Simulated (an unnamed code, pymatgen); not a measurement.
# An unknown phase: cell and symmetry from its lines

The list is the powder pattern of one crystalline phase, taken with X-rays of λ = 0.4959 Å. It contains Sr and Na. Its calculated density is 1.55 g/cm³.

The pattern is calculated, not measured: kinematic powder X-ray diffraction, neutral independent atoms without anomalous dispersion, Lorentz-polarisation factor of an unpolarised beam without monochromator (pymatgen; no thermal factor). Listed are lines of intensity 1 or more between 1° and 20°, the first 20.

2θ in degrees (relative intensity): 4.164 (13), 6.170 (47), 7.215 (20), 8.333 (23), 9.110 (25), 9.499 (100), 10.020 (3.3), 11.030 (5.8), 11.630 (13), 11.938 (14), 12.358 (17), 12.513 (5.0), 14.308 (5.8), 14.324 (5.8), 14.458 (21), 15.052 (1.3), 15.499 (5.6), 15.733 (10), 16.041 (24), 16.710 (3.4)

**Task.** Index the lines, give the cell and say what the absences tell of the space group.

A cell with hexagonal axes accounts for every line: 1/d² = 4(h² + hk + k²)/(3a²) + l²/c². Least squares over the listed lines gives 4/(3a²) = 0.021464 and 1/c² = 0.025645 Å⁻².

| 2θ (°) | 1/d² obs | hkl | 1/d² calc |
| --- | --- | --- | --- |
| 4.164 | 0.02147 | 100 | 0.02146 |
| 6.170 | 0.04711 | 101 | 0.04711 |
| 7.215 | 0.06440 | 110 | 0.06439 |
| 8.333 | 0.08586 | 200 | 0.08586 |
| 9.110 | 0.10259 | 002 | 0.10258 |
| 9.499 | 0.11151 | 201 | 0.11150 |
| 10.020 | 0.12405 | 102 | 0.12405 |
| 11.030 | 0.15024 | 210 | 0.15025 |
| 11.630 | 0.16697 | 112 | 0.16697 |
| 11.938 | 0.17590 | 211 | 0.17590 |
| 12.358 | 0.18844 | 202 | 0.18844 |
| 12.513 | 0.19318 | 300 | 0.19318 |
| 14.308 | 0.25227 | 103 | 0.25227 |
| 14.324 | 0.25283 | 212 | 0.25283 |
| 14.458 | 0.25756 | 220 | 0.25757 |
| 15.052 | 0.27903 | 310 | 0.27904 |
| 15.499 | 0.29575 | 302 | 0.29576 |
| 15.733 | 0.30469 | 311 | 0.30468 |
| 16.041 | 0.31666 | 203 | 0.31667 |
| 16.710 | 0.34343 | 400 | 0.34343 |

Cell: a = 7.882 Å, c = 6.244 Å; volume 335.9 Å³.

In the true structure no condition holds for general hkl: the lattice is primitive. Further conditions: hhl: l=2n (conditions on zones mark glide planes, those on rows screw axes). Absences alone leave P31c, P-31c, P6_3mc, P-62c and P6_3/mmc; intensities must choose among them.

The cell's mass is ρV/1.6605 = 313 u, which 2 × Na3Sr (156.59 u each) matches.

The structure behind the pattern is Na₃Sr in P6_3/mmc (no. 194):

| site | atom | x | y | z |
| --- | --- | --- | --- | --- |
| 2d | Sr | 1/3 | 2/3 | 3/4 |
| 6h | Na | 0.1583 | 0.3165 | 1/4 |

The structure is made up (other elements in a known structure type) and was relaxed with DFT (PBE) in that symmetry; it need not be stable.

Wall times of the underlying runs (Na3Sr), all on 4 threads of AMD EPYC 7B13 (Zen 3), shared host:

| program | run | level | atoms | k-mesh | cutoff | wall time |
| --- | --- | --- | --- | --- | --- | --- |
| pymatgen | X-ray powder pattern | – | – | – | – | 1.5 s |
| unnamed code | cell relaxation | PBE | 8 | 4×4×5 | 420 eV | 9 s |

[A formula made up here can match a known compound.]
